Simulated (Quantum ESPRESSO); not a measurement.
**C (Diamond): zone-centre phonons**

Aim: the zone-centre modes of C (Diamond).

Method: DFT PBE, scalar-relativistic, plane waves, PseudoDojo norm-conserving pseudopotentials, in Quantum ESPRESSO 7.5.

### 1. The structure

Symmetry: Fd-3m, No. 227, cubic system. Conventional cell: a = 3.567 Å, b = 3.567 Å, c = 3.567 Å, α = 90.00°, β = 90.00°, γ = 90.00°. Nearest to C lie 4 C at 1.54 Å.

### 2. A probe with smearing

A cheap run with smearing and empty bands tells whether the crystal has a gap, which decides between fixed occupations and smearing later on.

File probe.in:

```
&CONTROL
  calculation = 'scf'
  prefix      = 'x'
  outdir      = './tmp'
  pseudo_dir  = './pseudo'
  tprnfor     = .true.
  tstress     = .true.
  verbosity   = 'high'
/
&SYSTEM
  ibrav       = 2
  celldm(1)   = 6.74016176
  nat         = 2
  ntyp        = 1
  ecutwfc     = 90.0
  occupations = 'smearing'
  smearing    = 'gaussian'
  degauss     = 0.01
/
&ELECTRONS
  conv_thr         = 1.0d-07
  mixing_beta      = 0.7
  electron_maxstep = 100
/
ATOMIC_SPECIES
 C      12.0110  C.upf
ATOMIC_POSITIONS crystal
 C      0.500000000   0.500000000   0.500000000
 C      0.250000000   0.250000000   0.250000000
K_POINTS automatic
 8 8 8 0 0 0
```

Command:

```sh
$ OMP_NUM_THREADS=1 mpirun -n 4 pw.x -nk 4 -in probe.in > probe.out
```

Output:

```text
[banners, grids, parts of the stress and lines that vanish by symmetry left out]
Program PWSCF v.7.5
     bravais-lattice index     =            2
     lattice parameter (alat)  =       6.7402  a.u.
[...]
kinetic-energy cutoff     =      90.0000  Ry
     charge density cutoff     =     360.0000  Ry
     scf convergence threshold =      1.0E-07
[...]
Exchange-correlation= PBE
                           (   1   4   3   4   0   0   0)
[...]
48 Sym. Ops., with inversion, found (24 have fractional translation)
[...]
(     0          1          0      )
                  (     0          0          1      )
[...]
(  0.0000000  1.0000000  0.0000000 )
                  (  0.0000000  0.0000000  1.0000000 )
[...]
(     1          0         -1      )
                  (     0          0         -1      )
[...]
(     0          1         -1      )       (  0.2500000 )
                  (     0          1          0      )       (  0.2500000 )
[...]
( -1.0000000  0.0000000  0.0000000 )       (  0.2500000 )
                  (  0.0000000  1.0000000  0.0000000 )       (  0.2500000 )
[...]
number of k points=    29  Gaussian smearing, width (Ry)=  0.0100
[...]
End of self-consistent calculation
[...]
the Fermi energy is    16.1484 ev
!    total energy              =     -24.07575543 Ry
[...]
convergence has been achieved in   5 iterations
[...]
atom    1 type  1   force =     0.00000000    0.00000000   -0.00000000
     atom    2 type  1   force =    -0.00000000   -0.00000000    0.00000000
[...]
Total force =     0.000000     Total SCF correction =     0.000000
[...]
total   stress  (Ry/bohr**3)                   (kbar)     P=       20.60
[...]
XML data file, charge density, pseudopotentials, collected wavefunctions

   JOB DONE.
```

Run time: 1.3 s. Hardware: 4 MPI ranks of Arm Neoverse V2, shared host.

Numbers from this step:

- volume per atom: 5.672 Å³
- pressure: 2.06 GPa
- gap on the k-mesh: 4.189 eV

A gap of 4.2 eV opens on this mesh, so the crystal is taken as an insulator; the start stands at 2.1 GPa.

### 3. Relaxing the cell and atoms

The relaxation runs at a cutoff a fifth above that of the response, since stress converges more slowly with the basis than frequencies do. Forces and stress are brought to rest with tight thresholds.

File relax.in:

```
&CONTROL
  calculation   = 'vc-relax'
  prefix        = 'x'
  outdir        = './tmp'
  pseudo_dir    = './pseudo'
  tprnfor       = .true.
  tstress       = .true.
  forc_conv_thr = 2.0d-05
  etot_conv_thr = 1.0d-07
  nstep         = 40
/
&SYSTEM
  ibrav       = 2
  celldm(1)   = 6.74016176
  nat         = 2
  ntyp        = 1
  ecutwfc     = 108
  occupations = 'fixed'
  nbnd        = 6
/
&ELECTRONS
  conv_thr         = 1.0d-11
  mixing_beta      = 0.7
  electron_maxstep = 100
/
&IONS
/
&CELL
  press_conv_thr = 0.2
/
ATOMIC_SPECIES
 C      12.0110  C.upf
ATOMIC_POSITIONS crystal
 C      0.500000000   0.500000000   0.500000000
 C      0.250000000   0.250000000   0.250000000
K_POINTS automatic
 12 12 12 0 0 0
```

Command:

```sh
$ OMP_NUM_THREADS=1 mpirun -n 4 pw.x -nk 4 -in relax.in > relax.out
```

Output:

```text
[banners, grids, parts of the stress and lines that vanish by symmetry left out]
[banner, memory and clock lines left out]
Program PWSCF v.7.5

[...]
kinetic-energy cutoff     =     108.0000  Ry
     charge density cutoff     =     432.0000  Ry
     scf convergence threshold =      1.0E-11
[...]
energy convergence thresh.=      1.0E-07
     force convergence thresh. =      2.0E-05
     press convergence thresh. =      2.0E-01
     Exchange-correlation= PBE
                           (   1   4   3   4   0   0   0)
[...]
48 Sym. Ops., with inversion, found (24 have fractional translation)
[...]
number of k points=    72
[...]
c_bands:  1 eigenvalues not converged
[...]
End of self-consistent calculation
[...]
highest occupied, lowest unoccupied level (ev):    13.3587   17.5651
!    total energy              =     -24.07582326 Ry
[...]
convergence has been achieved in   8 iterations
[...]
atom    1 type  1   force =    -0.00000000   -0.00000000    0.00000000
     atom    2 type  1   force =     0.00000000    0.00000000   -0.00000000
     Total force =     0.000000     Total SCF correction =     0.000000
[...]
total   stress  (Ry/bohr**3)                   (kbar)     P=       20.49
[...]
number of bfgs steps    =   0
[...]
CELL_PARAMETERS (alat=  6.74016176)
[...]
ATOMIC_POSITIONS (crystal)
C                0.5000000000        0.5000000000        0.5000000000
C                0.2500000000        0.2500000000        0.2500000000
[...]
New effective cutoffs (rho, wfc):  424.59  107.25
[...]
End of self-consistent calculation
[...]
highest occupied, lowest unoccupied level (ev):    13.1709   17.3526
!    total energy              =     -24.07581125 Ry
[...]
convergence has been achieved in   5 iterations
[...]
atom    1 type  1   force =    -0.00000000   -0.00000000   -0.00000000
     atom    2 type  1   force =     0.00000000    0.00000000    0.00000000
     Total force =     0.000000     Total SCF correction =     0.000000
[...]
total   stress  (Ry/bohr**3)                   (kbar)     P=      -24.52
[...]
number of bfgs steps    =   1
[...]
CELL_PARAMETERS (alat=  6.74016176)
[...]
ATOMIC_POSITIONS (crystal)
C                0.5000000000        0.5000000000        0.5000000000
C                0.2500000000        0.2500000000        0.2500000000
[...]
New effective cutoffs (rho, wfc):  426.21  107.66
[...]
End of self-consistent calculation
[...]
highest occupied, lowest unoccupied level (ev):    13.2737   17.4689
!    total energy              =     -24.07584826 Ry
[...]
convergence has been achieved in   5 iterations
[...]
atom    1 type  1   force =    -0.00000000   -0.00000000    0.00000000
     atom    2 type  1   force =     0.00000000    0.00000000    0.00000000
     Total force =     0.000000     Total SCF correction =     0.000000
[...]
total   stress  (Ry/bohr**3)                   (kbar)     P=       -0.06
[...]
number of bfgs steps    =   1
[...]
small trust_radius: resetting bfgs history
[...]
CELL_PARAMETERS (alat=  6.74016176)
[...]
ATOMIC_POSITIONS (crystal)
C                0.5000000000        0.5000000000        0.5000000000
C                0.2500000000        0.2500000000        0.2500000000
[...]
New effective cutoffs (rho, wfc):  426.22  107.66
[...]
End of self-consistent calculation
[...]
highest occupied, lowest unoccupied level (ev):    13.2743   17.4695
!    total energy              =     -24.07584826 Ry
[...]
convergence has been achieved in   3 iterations
[...]
atom    1 type  1   force =    -0.00000000   -0.00000000    0.00000000
     atom    2 type  1   force =     0.00000000    0.00000000   -0.00000000
     Total force =     0.000000     Total SCF correction =     0.000000
[...]
total   stress  (Ry/bohr**3)                   (kbar)     P=        0.07
[...]
bfgs converged in   4 scf cycles and   2 bfgs steps
[...]
End of BFGS Geometry Optimization
     Final enthalpy           =     -24.0758482618 Ry
     File ./tmp/x.bfgs deleted, as requested
[...]
CELL_PARAMETERS (alat=  6.74016176)
[...]
ATOMIC_POSITIONS (crystal)
C                0.5000000000        0.5000000000        0.5000000000
C                0.2500000000        0.2500000000        0.2500000000
[...]
Final scf calculation at the relaxed structure.
[...]
kinetic-energy cutoff     =     108.0000  Ry
     charge density cutoff     =     432.0000  Ry
     scf convergence threshold =      1.0E-13
[...]
press convergence thresh. =      2.0E-01
     Exchange-correlation= PBE
                           (   1   4   3   4   0   0   0)
[...]
48 Sym. Ops., with inversion, found (24 have fractional translation)
[...]
number of k points=    72
[...]
c_bands:  1 eigenvalues not converged
     c_bands:  1 eigenvalues not converged
     c_bands:  1 eigenvalues not converged
[...]
c_bands:  1 eigenvalues not converged
[...]
c_bands:  1 eigenvalues not converged
[...]
End of self-consistent calculation
[...]
highest occupied, lowest unoccupied level (ev):    13.2743   17.4695
!    total energy              =     -24.07584852 Ry
[...]
convergence has been achieved in   9 iterations
[...]
atom    1 type  1   force =     0.00000000    0.00000000   -0.00000000
     atom    2 type  1   force =     0.00000000   -0.00000000   -0.00000000
     Total force =     0.000000     Total SCF correction =     0.000000
[...]
total   stress  (Ry/bohr**3)                   (kbar)     P=        0.07
[...]
XML data file, charge density, pseudopotentials, collected wavefunctions
```

Wall time 6.3 s (4 MPI ranks).

Step by step:

| step | energy less that of the first step (eV) | largest force (eV/Å) | pressure (GPa) | volume (Å³) |
| --- | --- | --- | --- | --- |
| 1 | 0.0000 | 0.0000 | 2.05 | 11.34 |
| 2 | 0.0002 | 0.0000 | -2.45 | 11.46 |
| 3 | -0.0003 | 0.0000 | -0.01 | 11.40 |
| 4 | -0.0003 | 0.0000 | 0.01 | 11.40 |
| 5 | -0.0003 | 0.0000 | 0.01 | 11.40 |

| conventional cell, symmetrised | before | after | change |
| --- | --- | --- | --- |
| a (Å) | 3.567 | 3.572 | +0.2 % |
| b (Å) | 3.567 | 3.572 | +0.2 % |
| c (Å) | 3.567 | 3.572 | +0.2 % |
| volume (Å³/atom) | 5.67 | 5.70 | +0.5 % |

Final coordinates:

```
CELL_PARAMETERS angstrom
-1.78615 0.00000 1.78615
0.00000 1.78615 1.78615
-1.78615 1.78615 0.00000
ATOMIC_POSITIONS crystal
C 0.50000 0.50000 0.50000
C 0.25000 0.25000 0.25000
```

The last row of the table of steps is pw.x's closing run on a basis chosen anew for the final cell, so its energy can jump.

Numbers from this step:

| Quantity | Value |
| --- | --- |
| volume per atom | 5.698 Å³ |
| pressure | 0.007000 GPa |
| gap on the k-mesh | 4.195 eV |

The volume changes by +0.5 % from the cell with which this run began.

### 4. Ground state

Perturbation theory inherits every error of the wavefunctions, so the threshold is set near the limit of the arithmetic. With a gap, occupations are fixed, which also allows the response to an electric field.

File scf.in:

```
&CONTROL
  calculation = 'scf'
  prefix      = 'x'
  outdir      = './tmp'
  pseudo_dir  = './pseudo'
  tprnfor     = .true.
  tstress     = .true.
/
&SYSTEM
  ibrav       = 2
  celldm(1)   = 6.75068488
  nat         = 2
  ntyp        = 1
  ecutwfc     = 90.0
  occupations = 'fixed'
  nbnd        = 6
/
&ELECTRONS
  conv_thr         = 1.0d-12
  mixing_beta      = 0.7
  electron_maxstep = 100
/
ATOMIC_SPECIES
 C      12.0110  C.upf
ATOMIC_POSITIONS crystal
 C      0.500000000   0.500000000   0.500000000
 C      0.250000000   0.250000000   0.250000000
K_POINTS automatic
 12 12 12 0 0 0
```

Command:

```sh
$ OMP_NUM_THREADS=1 mpirun -n 4 pw.x -nk 4 -in scf.in > scf.out
```

Output:

```text
[banners, grids, parts of the stress and lines that vanish by symmetry left out]
[banner, memory and clock lines left out]
Program PWSCF v.7.5

[...]
kinetic-energy cutoff     =      90.0000  Ry
     charge density cutoff     =     360.0000  Ry
     scf convergence threshold =      1.0E-12
[...]
Exchange-correlation= PBE
                           (   1   4   3   4   0   0   0)
[...]
48 Sym. Ops., with inversion, found (24 have fractional translation)
[...]
number of k points=    72
[...]
c_bands:  1 eigenvalues not converged
[...]
End of self-consistent calculation
[...]
highest occupied, lowest unoccupied level (ev):    13.2743   17.4695
!    total energy              =     -24.07583908 Ry
[...]
convergence has been achieved in   9 iterations
[...]
atom    1 type  1   force =    -0.00000000   -0.00000000    0.00000000
     atom    2 type  1   force =     0.00000000    0.00000000   -0.00000000
     Total force =     0.000000     Total SCF correction =     0.000000
[...]
total   stress  (Ry/bohr**3)                   (kbar)     P=       -0.01
[...]
XML data file, charge density, pseudopotentials, collected wavefunctions
```

The job ended after 2.1 s (4 MPI ranks; 7.9 s of CPU time).

Read from the output:

```
pressure : -0.001 GPa
```

The cell stands at -0.001 GPa, close enough for phonons.

(Continued in part 2 of 4.)

[Host names and launcher messages were left out of these logs when they were recorded.]

[Logs are printed without paths, hosts, clocks, repeated set-up lines and the standing remarks that a program may print on its own settings, such as how far it seeks lower states.]

[Hosts, paths, dates, database ids (printed as entryN), source tags and the programs' standing remarks are cut or masked in the printed files.]
